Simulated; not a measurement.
# Electron–phonon scattering in Mg (P6_3/mmc), part 2 of 3

The plan: relax Mg (P6_3/mmc), check its phonons, and, if the lattice is stable, compute its Eliashberg function and ρ(T).

DFT PBE, scalar-relativistic, plane waves, PAW.

So far. Step 2 (Relaxation): The largest force is now zero by symmetry and the largest stress component 0.0027 GPa. Step 3 (Relaxing tightly for phonons): The largest force is now zero by symmetry and the largest stress component 0.0048 GPa, small enough for phonons. The relaxed cell has a = 3.208, c = 5.152 Å (conventional setting).

## 4. Phonons by linear response: q 2×2×1, k 6×6×3

Before any scattering is computed, the phonons show whether the structure is a minimum.

input.yaml reads:

```yaml
crystal:
  lattice:
    - [3.2078309355, 0.0, 0.0]
    - [-1.6039154677, 2.7780630812, 0.0]
    - [0.0, 0.0, 5.1520092924]
  atoms:
    - { symbol: Mg, position: [0.3333333333, 0.6666666667, 0.25] }
    - { symbol: Mg, position: [0.6666666667, 0.3333333333, 0.75] }
kpoints:
  mp_grid: { grid: [6, 6, 3] }
hamiltonian:
  xc: pbe
scf:
  occupations: { method: methfessel_paxton, width: 0.2 }
output:
  eigenvalues: true
phonons:
  method: dfpt
  qmesh: [2, 2, 1]
  temperatures: { t_max: 1000, t_step: 50 }
  qpath:
    path:
      - [[0.0, 0.0, 0.0], [0.5, 0.0, 0.0], [0.33333333, 0.33333333, 0.0], [0.0, 0.0, 0.0], [0.0, 0.0, 0.5], [0.5, 0.0, 0.5], [0.33333333, 0.33333333, 0.5], [0.0, 0.0, 0.5]]
      - [[0.5, 0.0, 0.5], [0.5, 0.0, 0.0]]
      - [[0.33333333, 0.33333333, 0.5], [0.33333333, 0.33333333, 0.0]]
    npoints: 10
```

Run with:

```sh
> dft run input.yaml --threads 4 --pin off --max-ram 10240MiB --backend cpu --events-out ev --progress --plain --runs-dir out
```

Numbers of over 12 decimals in the logs are rounded to 6 here.

Log:

```text
[...]
Crystal: 2 atoms, lattice volume = 45.912 Å³
Basis set: ecut = 420 eV, 905 PW (Γ), exchange–correlation on 48×48×72 points (8 copies of the dense FFT grid, shifted against one another)
Bands: 14, of which v1, the nominal top of the filled ones, is band 10 counted from 1 (9 counted from 0)
Symmetry: 24 space group operations
k-points: 14 of 108
[...]
SCF iter   1: F=—  HF=-3847.510484 eV  |F-HF|=—  |Δ(HF+E_count)|=         —  Δρ=1.18e-3  dr2=8.40e-4  ethr=1.77e-3  ⟨swp⟩=5.2  Hψ=967  notcnv=0
[...]
SCF iter   8: F=-3847.510065 eV  HF=-3847.510065 eV  |F-HF|=4.55e-13  |Δ(HF+E_count)|=  1.07e-10  S|Δr|=    0.00e0  Δρ=5.89e-8  dr2=8.93e-13  ethr=1.00e-12  ⟨swp⟩=5.1  Hψ=763  notcnv=0
SCF 1 converged in 8 iterations: F = -3847.510065 eV  dr2 = 8.93e-13
[...]
NSCF: frozen V_eff on 14 k-points
[...]
DFPT response loops at q = (0, 0, 0) (fractional): preconditioner auto → Kerker (q_TF=auto, 2.375 Å⁻¹) (partly filled bands, converged f_vac=0.000); β = 1.00, the filter's whole step (`scf.mixing.beta` (0.50) is not read by the response loops under this deck's `scf.mixing.preconditioner`; to damp them name `kerker` or `kerker_dos`, under which they read `scf.mixing.beta`, and type it under 1.00, their step now; both keys bind the ground state too); Broyden in place of MSR1
[...]
SCF converged after 8 iterations
Stability not checked: this state was not tested for a lower state beside it, because cold or Methfessel-Paxton smearing, or corrected tetrahedra, fill the levels in a way that the test cannot read (fill_not_monotonic; see scf.lower_state_search)
Free energy (F): -3847.510065 eV
[...]
Internal energy: -3847.502174 eV  (E = F + TS)
E sigma→0 (E₀):  -3847.508092 eV
Entropy (-TS):   -0.007891 eV (-3.946 meV/atom)
Fermi energy:    5.584079 eV
[...]
--- Band table (eV; the first three rows and the last of 14) ---
  k-point 0: bands = [... 6 lower, -37.0884, -37.0875, -1.2798, 4.0309, 4.5106, 16.4657, 16.4657, 16.5636]
  k-point 1: bands = [... 6 lower, -37.0897, -37.0897, -0.6479, 1.2197, 8.4097, 13.4931, 16.9323, 16.9323]
  k-point 2: bands = [... 6 lower, -37.0894, -37.0888, -0.7364, 4.5252, 5.0327, 11.7000, 14.2394, 14.8865]
  k-point 13: bands = [... 6 lower, -37.0952, -37.0952, 5.5172, 5.5172, 5.5847, 7.3347, 7.7484, 7.7484]
--- Phonons (Γ-DFPT): 2 representative perturbations + reference (Σ response iterations 6) ---
  ASR residual: 5.097e-5 → 0.000e0 eV/Å²; symmetrization residual: 1.685e-10 eV/Å²
  ASR residual per site (eV/Å²): 5.10e-5 5.10e-5
  Γ frequencies (cm⁻¹): 0.00 0.00 0.00 127.94 127.94 255.68
--- Phonons (arbitrary-q DFPT): 2 irreducible q on the 2×2×1 mesh ---
  q = [0.0000, 0.0000, 0.0000] (star 1, of the zone-centre solve; hermiticity 5.77e-11, symmetrization 2.88e-11): -0.00 -0.00 0.00 127.94 127.94 255.68
  q = [0.0000, -0.5000, 0.0000] (star 3, 3 solved perturbations on 26 of 108 k-point pairs; hermiticity 1.85e-8, symmetrization 2.11e-10): 120.60 133.15 182.83 200.80 209.88 216.99
  sum rule: each row above includes the acoustic sum rule's correction from the zone centre's row sums; it moved no ω² by more than (0.76 cm⁻¹)²
  mesh force constants: q→R imaginary residual 1.16e-17; ASR residual 5.097e-5 → 0.000e0 eV/Å²; symmetrization residual 1.776e-15 eV/Å²
  interpolated dispersion: 93 rows × 6 modes
  density of states and harmonic sums: on the 22×22×12 q-mesh, interpolated from the force constants of a 2×2×1 supercell (no non-analytic term)
  largest difference from the sums on the solved wave vectors: F 1.30e-1 eV, S 1.94e-4 and C_V 6.46e-5 eV/K
  zero-point energy: 0.061280 eV/cell   skipped modes (ω ≤ 0): 3   left out of the sums: 8.61e-5 of the cell's modes: C_V's classical limit lies that fraction below 3 k_B per atom; for a crystal, a wire or a layer, F and S can be off by more, and a phonons.interpolated_qmesh denser along its periods is the remedy for the sampling
```

Run time: 2.9 s. Hardware: 4 threads of Intel Xeon Platinum 8488C (Sapphire Rapids), shared host; peak memory 0.45 GiB.

In the SCF lines HF is the Harris–Foulkes energy and dr2 the Hartree energy of the density residual, in eV; the loop may stop once dr2 is under the threshold and the program's other checks hold. Hψ counts applications of the Hamiltonian.

Numbers from this step:

- zero point energy: 0.06128 eV/cell
- share of imaginary modes in the plain interpolation between solved wavevectors: 0
- highest frequency, solved or plainly interpolated: 255.7 cm⁻¹
- Debye temperature (second moment): 315 K

Solved on the 2×2×1 mesh alone; all other wavevectors are interpolated, and an axis with one point has no dispersion of its own. The phonon branches at the labelled points (cm⁻¹):

| point | branch 1 | branch 2 | branch 3 | branch 4 | branch 5 | branch 6 |
| --- | --- | --- | --- | --- | --- | --- |
| Γ | 0 | 0 | 0 | 128 | 128 | 256 |
| halfway | 80 | 85 | 143 | 158 | 182 | 235 |
| M | 121 | 133 | 183 | 201 | 210 | 217 |
| halfway | 143 | 144 | 191 | 192 | 204 | 216 |
| K | 169 | 169 | 173 | 195 | 195 | 215 |
| halfway | 92 | 106 | 148 | 174 | 189 | 229 |
| Γ | 0 | 0 | 0 | 128 | 128 | 256 |
| halfway | 49 | 49 | 98 | 118 | 118 | 236 |
| A | 90 | 90 | 90 | 90 | 181 | 181 |
| halfway | 127 | 127 | 164 | 164 | 176 | 176 |
| L | 155 | 155 | 170 | 170 | 214 | 214 |
| halfway | 170 | 170 | 170 | 170 | 209 | 209 |
| H | 169 | 169 | 195 | 195 | 195 | 195 |
| halfway | 139 | 139 | 174 | 174 | 174 | 174 |
| A | 90 | 90 | 90 | 90 | 181 | 181 |
| jump to L | 155 | 155 | 170 | 170 | 214 | 214 |
| halfway | 132 | 145 | 175 | 192 | 211 | 216 |
| M | 121 | 133 | 183 | 201 | 210 | 217 |
| jump to H | 169 | 169 | 195 | 195 | 195 | 195 |
| halfway | 169 | 169 | 180 | 195 | 195 | 210 |
| K | 169 | 169 | 173 | 195 | 195 | 215 |

The phonon branches as a text plot (rows in cm⁻¹):

```
    250 |***               *****
    240 |   *             *     *
    229 |    *
    218 |     * *******  *       *        *              ****   *
    208 |     *****    **                * ***           **** **
    197 |    * * *********        *     *     *****       *******
    186 |     * ****  ** *                    * *           ***
    176 |     **    **  * *        *******   *   ***********   **
    165 |   **      ***  *        *   *   *********      *   ****
    154 |  **      ** **  **             ***        *    *
    144 | **       *   **  **           *          *     **
    133 |**     ***       * ***  *     *             *    ***
    123 |   *  ***      **     **    **             *      **
    112 |     **         *       *  **               **
    101 |    *             *      * *                 **
     91 |  * *            *        *                   **
     80 |                       * *
     69 |   *             ***    *
     59 | ***              *
     48 |  *                *
     37 | *                 ** **
     27 |*                   *
     16 |*                   * *
      5 |                     *
         Γ      M    K        Γ   A       L    H       A|L M|H  K
```

Lowest modes at the softest wavevector of the mesh. Modes at q = (0.000, 0.500, 0.000):

| mode | frequency (cm⁻¹) |
| --- | --- |
| 1 | 120.6 |
| 2 | 133.1 |
| 3 | 182.8 |
| 4 | 200.8 |
| 5 | 209.9 |
| 6 | 217.0 |

Displacements in mode 1 (120.6 cm⁻¹), the largest set to 1, in the home cell:
```
Mg1 -1.00  0.00  0.00
Mg2 -1.00  0.00  0.00
```

Displacements in mode 2 (133.1 cm⁻¹), the largest set to 1, in the home cell:
```
Mg1  0.00  0.00 -1.00
Mg2  0.00  0.00 -1.00
```

Among the solved wavevectors the lowest mode, translations apart, is 121 cm⁻¹, so these are real on this k mesh.

## 5. Electron–phonon run: q 2×2×1, k 6×6×3, scattering 12×12×8

A first run on coarse meshes.

Edit input.yaml of step 4 so:

```diff
@@ -26 +26,6 @@
     npoints: 10
+  electrical_resistivity:
+    mesh: [12, 12, 8]
+    temperatures: [20.0, 50.0, 80.0, 100.0, 150.0, 200.0, 273.0, 300.0, 400.0, 500.0, 600.0, 800.0]
+  superconductivity: { mesh: [12, 12, 8], eliashberg_equations: false }
+  electron_occupations: "off"
```

Log:

```text
[...]
Crystal: 2 atoms, lattice volume = 45.912 Å³
Basis set: ecut = 420 eV, 905 PW (Γ), exchange–correlation on 48×48×72 points (8 copies of the dense FFT grid, shifted against one another)
Bands: 14, of which v1, the nominal top of the filled ones, is band 10 counted from 1 (9 counted from 0)
Symmetry: 24 space group operations
k-points: 14 of 108
[...]
SCF iter   1: F=—  HF=-3847.510484 eV  |F-HF|=—  |Δ(HF+E_count)|=         —  Δρ=1.18e-3  dr2=8.40e-4  ethr=1.77e-3  ⟨swp⟩=5.2  Hψ=967  notcnv=0
[...]
SCF iter   8: F=-3847.510065 eV  HF=-3847.510065 eV  |F-HF|=4.55e-13  |Δ(HF+E_count)|=  1.07e-10  S|Δr|=    0.00e0  Δρ=5.89e-8  dr2=8.93e-13  ethr=1.00e-12  ⟨swp⟩=5.1  Hψ=763  notcnv=0
SCF 1 converged in 8 iterations: F = -3847.510065 eV  dr2 = 8.93e-13
[...]
SCF iter   1: F=—  HF=-3847.510484 eV  |F-HF|=—  |Δ(HF+E_count)|=         —  Δρ=1.18e-3  dr2=8.40e-4  ethr=1.77e-3  ⟨swp⟩=5.2  Hψ=967  notcnv=0
[...]
SCF iter   8: F=-3847.510065 eV  HF=-3847.510065 eV  |F-HF|=4.55e-13  |Δ(HF+E_count)|=  1.07e-10  S|Δr|=    0.00e0  Δρ=5.89e-8  dr2=8.96e-13  ethr=1.00e-12  ⟨swp⟩=3.0  Hψ=525  notcnv=0
SCF 2 converged in 8 iterations: F = -3847.510065 eV  dr2 = 8.96e-13
[...]
SCF converged after 8 iterations
[...]
Free energy (F): -3847.510065 eV
[...]
Internal energy: -3847.502174 eV  (E = F + TS)
E sigma→0 (E₀):  -3847.508092 eV
Entropy (-TS):   -0.007891 eV (-3.946 meV/atom)
Fermi energy:    5.584079 eV
[...]
--- Band table (eV; the first three rows and the last of 14) ---
  k-point 0: bands = [... 6 lower, -37.0884, -37.0875, -1.2798, 4.0309, 4.5106, 16.4657, 16.4657, 16.5636]
  k-point 1: bands = [... 6 lower, -37.0897, -37.0897, -0.6479, 1.2197, 8.4097, 13.4931, 16.9323, 16.9323]
  k-point 2: bands = [... 6 lower, -37.0894, -37.0888, -0.7364, 4.5252, 5.0327, 11.7000, 14.2394, 14.8865]
  k-point 13: bands = [... 6 lower, -37.0952, -37.0952, 5.5172, 5.5172, 5.5847, 7.3347, 7.7484, 7.7484]
[...]
ASR residual: 5.007e-5 → 0.000e0 eV/Å²; symmetrization residual: 1.685e-10 eV/Å²
  ASR residual per site (eV/Å²): 5.01e-5 5.01e-5
  Γ frequencies (cm⁻¹): 0.00 0.00 0.00 127.94 127.94 255.68
--- Phonons (arbitrary-q DFPT): 2 irreducible q on the 2×2×1 mesh ---
[...]
interpolated dispersion: 93 rows × 6 modes
[...]
--- Electrical resistivity: potentials and phonons of a 2×2×1 supercell ---
  scattering by harmonic phonons alone, with no dipole-dipole term; scattering by other electrons, impurities, surfaces and spin disorder is left out, and so is spin–orbit coupling
  the resistivity is that of a variational response, whose dependence on the energy is improved iteratively
  at the Fermi level of each mesh (of a tensor a third of its trace):
           mesh   spin    states/(eV spin)  plasma energy (eV)         λ      λ_tr    ħω_log (meV)
        12×12×8                     0.3965              7.0047    0.2618    0.2130          18.989
          6×6×4                     0.3684              6.0542    0.2366    0.2046          20.351
  resistivity on the deck's mesh, µΩ·cm:
     T (K)       trace/3  mesh converged            xx            yy            zz    lowest order   relaxation time
     20.00     5.7430e-3              no     5.8805e-3     5.8805e-3     5.4680e-3       1.1920e-2         7.7477e-3
     50.00     1.7735e-1              no     1.7083e-1     1.7083e-1     1.9039e-1       2.2638e-1         2.0166e-1
     80.00     6.5433e-1              no     6.3858e-1     6.3858e-1     6.8582e-1       7.3124e-1         7.6565e-1
    100.00      1.0530e0              no      1.0315e0      1.0315e0      1.0960e0        1.1268e0          1.2565e0
    150.00      2.0792e0              no      2.0437e0      2.0437e0      2.1504e0        2.1287e0          2.5362e0
    200.00      3.0626e0              no      3.0133e0      3.0133e0      3.1611e0        3.0949e0          3.7601e0
    273.00      4.4287e0              no      4.3604e0      4.3604e0      4.5653e0        4.4507e0          5.4548e0
    300.00      4.9203e0              no      4.8451e0      4.8451e0      5.0706e0        4.9409e0          6.0642e0
    400.00      6.7022e0              no      6.6018e0      6.6018e0      6.9031e0        6.7240e0          8.2732e0
    500.00      8.4462e0              no      8.3195e0      8.3195e0      8.6995e0        8.4741e0          1.0436e1
    600.00      1.0164e1              no      1.0009e1      1.0009e1      1.0475e1        1.0201e1          1.2569e1
    800.00      1.3536e1              no      1.3316e1      1.3316e1      1.3977e1        1.3589e1          1.6767e1
  mean free path at 20 K (of a tensor a third of its trace): 29468 nm by what each carries, 19543 by the Fermi surface alone
[...]
Hall coefficient in a weak field at 50 K (a third of the trace): -7.973e-11 m³/C (as a tensor it moves by 7.0 % between the two finest meshes); by each state's relaxation time: -8.244e-11 m³/C; by a constant relaxation time: -6.403e-11 m³/C
[...]
the resistivity times a path that all electrons share, by the Fermi surface of the deck's mesh alone (a third of the trace): 1.119e-15 Ω·m²
  not converged in the mesh (λ; λ_tr; the resistivity at 20 K by 54.16 %; the resistivity at 50 K by 85.86 %; the resistivity at 80 K by 113.01 %; the resistivity at 100 K by 119.47 %; the resistivity at 150 K by 123.77 %; the resistivity at 200 K by 123.36 %; the resistivity at 273 K by 120.85 %; the resistivity at 300 K by 119.72 %; the resistivity at 400 K by 115.50 %; the resistivity at 500 K by 111.66 %; the res [...]
  vibrations of 4 cells: unjudged by the run; compare a larger repeat
  the changes of the potential over all sites missed a rigid shift's by 0.00 % (the site terms' by 0.03 %)
  between the force constants' wavevectors the phonons are obtained by Fourier interpolation alone: phonons.electron_occupations is off
--- Superconductivity: potentials and phonons of a 2×2×1 supercell ---
  pairing by harmonic phonons, in the closed forms alone; spin fluctuations are left out, and so is spin–orbit coupling
           mesh         λ    ħω_log (meV)  μ* declared at (meV)
        12×12×8    0.2618          18.989               21.169
          6×6×4    0.2366          20.351               21.773
  λ by the species' shares of the modes' patterns: Mg 0.2618
  transition temperature on the deck's mesh (K), isotropic and anisotropic, restricted to the Fermi surface (FSR) and over the full bandwidth (FBW), and the last with the density of states resolved in a narrower window:
        μ*   McMillan   Allen–Dynes      iso. FSR      iso. FBW    aniso. FSR    aniso. FBW  narrow window
      0.08      0.077         0.078             -             -             -             -              -
      0.10      0.022         0.023             -             -             -             -              -
      0.12      0.004         0.004             -             -             -             -              -
      0.13      0.001         0.001             -             -             -             -              -
      0.14      0.000         0.000             -             -             -             -              -
      0.16      0.000         0.000             -             -             -             -              -
      0.20      0.000         0.000             -             -             -             -              -
  not judged without the Eliashberg equations: between neighbouring meshes, the two finest first, λ moves by 9.63 %
  vibrations of 4 cells: unjudged by the run; compare a larger repeat
[...]
```

Wall time 20 s (4 threads); peak memory 0.64 GiB.

Numbers from this step:

```
resistivity at 300 K                 : 4.92 μΩ cm, mean of the axes
coupling constant λ                  : 0.2618
density of states at the Fermi level : 0.3965 states/eV a spin and cell
log mean phonon energy ħω_log        : 18.99 meV
transport coupling constant λ_tr     : 0.2106, 0.2106, 0.2177 (xx, yy, zz)
Drude plasma energy                  : 7.018, 7.018, 6.978 eV (xx, yy, zz)
resistivity times mean free path     : 10.77, 10.77, 12.03 × 10⁻¹⁶ Ω m² (xx, yy, zz)
second-moment phonon energy ħω₂      : 21.17 meV
coupling λ by branch                 : 0.0299, 0.0389, 0.0429, 0.0422, 0.0511, 0.0568 (branches by rank of frequency)
```

Table of Eliashberg function α²F by phonon energy; read off at these points:

| phonon energy (meV) | α²F | α²F tr |
| --- | --- | --- |
| 1.0 | 0 | 0 |
| 2.0 | 1.6e-4 | 1.6e-4 |
| 3.0 | 9.8e-4 | 7.2e-4 |
| 4.0 | 0.00329 | 0.00253 |
| 5.0 | 0.00544 | 0.00444 |
| 6.0 | 0.00756 | 0.00619 |
| 7.0 | 0.0122 | 0.00898 |
| 8.0 | 0.0150 | 0.0117 |
| 9.0 | 0.0170 | 0.0138 |
| 10.0 | 0.0203 | 0.0171 |
| 11.0 | 0.0240 | 0.0210 |
| 12.0 | 0.0298 | 0.0268 |
| 13.0 | 0.0418 | 0.0375 |
| 14.0 | 0.0454 | 0.0430 |
| 15.0 | 0.0507 | 0.0498 |
| 16.0 | 0.0662 | 0.0646 |
| 17.0 | 0.0898 | 0.0842 |
| 18.0 | 0.116 | 0.0990 |
| 19.0 | 0.129 | 0.108 |
| 20.0 | 0.123 | 0.101 |
| 21.0 | 0.166 | 0.135 |
| 22.0 | 0.192 | 0.152 |
| 23.0 | 0.200 | 0.158 |
| 24.0 | 0.262 | 0.207 |
| 25.0 | 0.445 | 0.356 |
| 25.1 | 0.496 | 0.395 |
| 26.0 | 0.356 | 0.260 |
| 27.0 | 0.0920 | 0.0636 |
| 28.0 | 0.0524 | 0.0350 |
| 29.0 | 0.0401 | 0.0282 |
| 30.0 | 0.0267 | 0.0185 |
| 31.0 | 0.0146 | 0.00978 |

Resistivity, by row:

| T (K) | ρ_xx (μΩ cm) | ρ_yy | ρ_zz | ρ by Ziman's lowest order, mean | ρ by relaxation times, mean | within 2 % of the coarser mesh |
| --- | --- | --- | --- | --- | --- | --- |
| 20 | 0.00588 | 0.00588 | 0.005468 | 0.01192 | 0.007748 | no |
| 50 | 0.1708 | 0.1708 | 0.1904 | 0.2264 | 0.2017 | no |
| 80 | 0.6386 | 0.6386 | 0.6858 | 0.7312 | 0.7656 | no |
| 100 | 1.032 | 1.032 | 1.096 | 1.127 | 1.256 | no |
| 150 | 2.044 | 2.044 | 2.15 | 2.129 | 2.536 | no |
| 200 | 3.013 | 3.013 | 3.161 | 3.095 | 3.76 | no |
| 273 | 4.36 | 4.36 | 4.565 | 4.451 | 5.455 | no |
| 300 | 4.845 | 4.845 | 5.071 | 4.941 | 6.064 | no |
| 400 | 6.602 | 6.602 | 6.903 | 6.724 | 8.273 | no |
| 500 | 8.32 | 8.32 | 8.699 | 8.474 | 10.44 | no |
| 600 | 10.01 | 10.01 | 10.47 | 10.2 | 12.57 | no |
| 800 | 13.32 | 13.32 | 13.98 | 13.59 | 16.77 | no |

By its own test the run is not converged in the mesh. λ = 0.262 and 4.92 μΩ cm at 300 K. The run's own test puts 120 % between its two finest meshes on the component of the resistivity at 300 K that moves most, so it is not converged. By the run's own test λ moves by 10 % between its two finest scattering meshes.

(Continued in part 3 of 3.)

[Logs are printed without paths, hosts, clocks, repeated set-up lines and the standing remarks that a program may print on its own settings, such as how far it seeks lower states.]

[Hosts, paths, dates, database ids (printed as entryN), source tags and the programs' standing remarks are cut or masked in the printed files.]
